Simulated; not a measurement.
```xyz
3
Lattice="4.825 0.000 0.000 -2.413 4.179 0.000 0.000 0.000 2.786" Properties=species:S:1:pos:R:3 pbc="T T T" subject="Is NbSiSn in the AlB2 type a stable metal?" method="DFT PBE, scalar-relativistic, plane waves, PAW; PAW set soft_1" program="unnamed code" settings_of_one_run="cutoff 420 eV, 6×6×9 k-mesh, Methfessel-Paxton occupations, smearing width 0.2 eV, 3×3×3 q-mesh, PAW set soft 1" cost="7 runs, 7.3 min in all on 4 threads of Arm Neoverse V2, shared host (the runs of this entry)" notes="The structure was built from a prototype and need not be the compound’s stable phase. The program’s warnings: eigensolver not converged and vibrations at or below zero. The structure is a hand-built model. The structure was built by hand as an ordered model, and its stability against other phases was not tested." phonon_run_of_the_rows_without_a_label_of_their_own="PBE, q 3×3×3, k 6×6×9" softest_mode_on_the_q_mesh="-106 cm⁻¹ at q = (0, 0, 0)" highest_frequency_solved_or_plainly_interpolated="253 cm⁻¹"
Nb    0.000    0.000    0.000
Si    0.000    2.786    1.393
Sn    2.413    1.393    1.393
```

[Logs are printed without paths, hosts, clocks, repeated set-up lines and the standing remarks that a program may print on its own settings, such as how far it seeks lower states.]

[Hosts, paths, dates, database ids (printed as entryN), source tags and the programs' standing remarks are cut or masked in the printed files.]
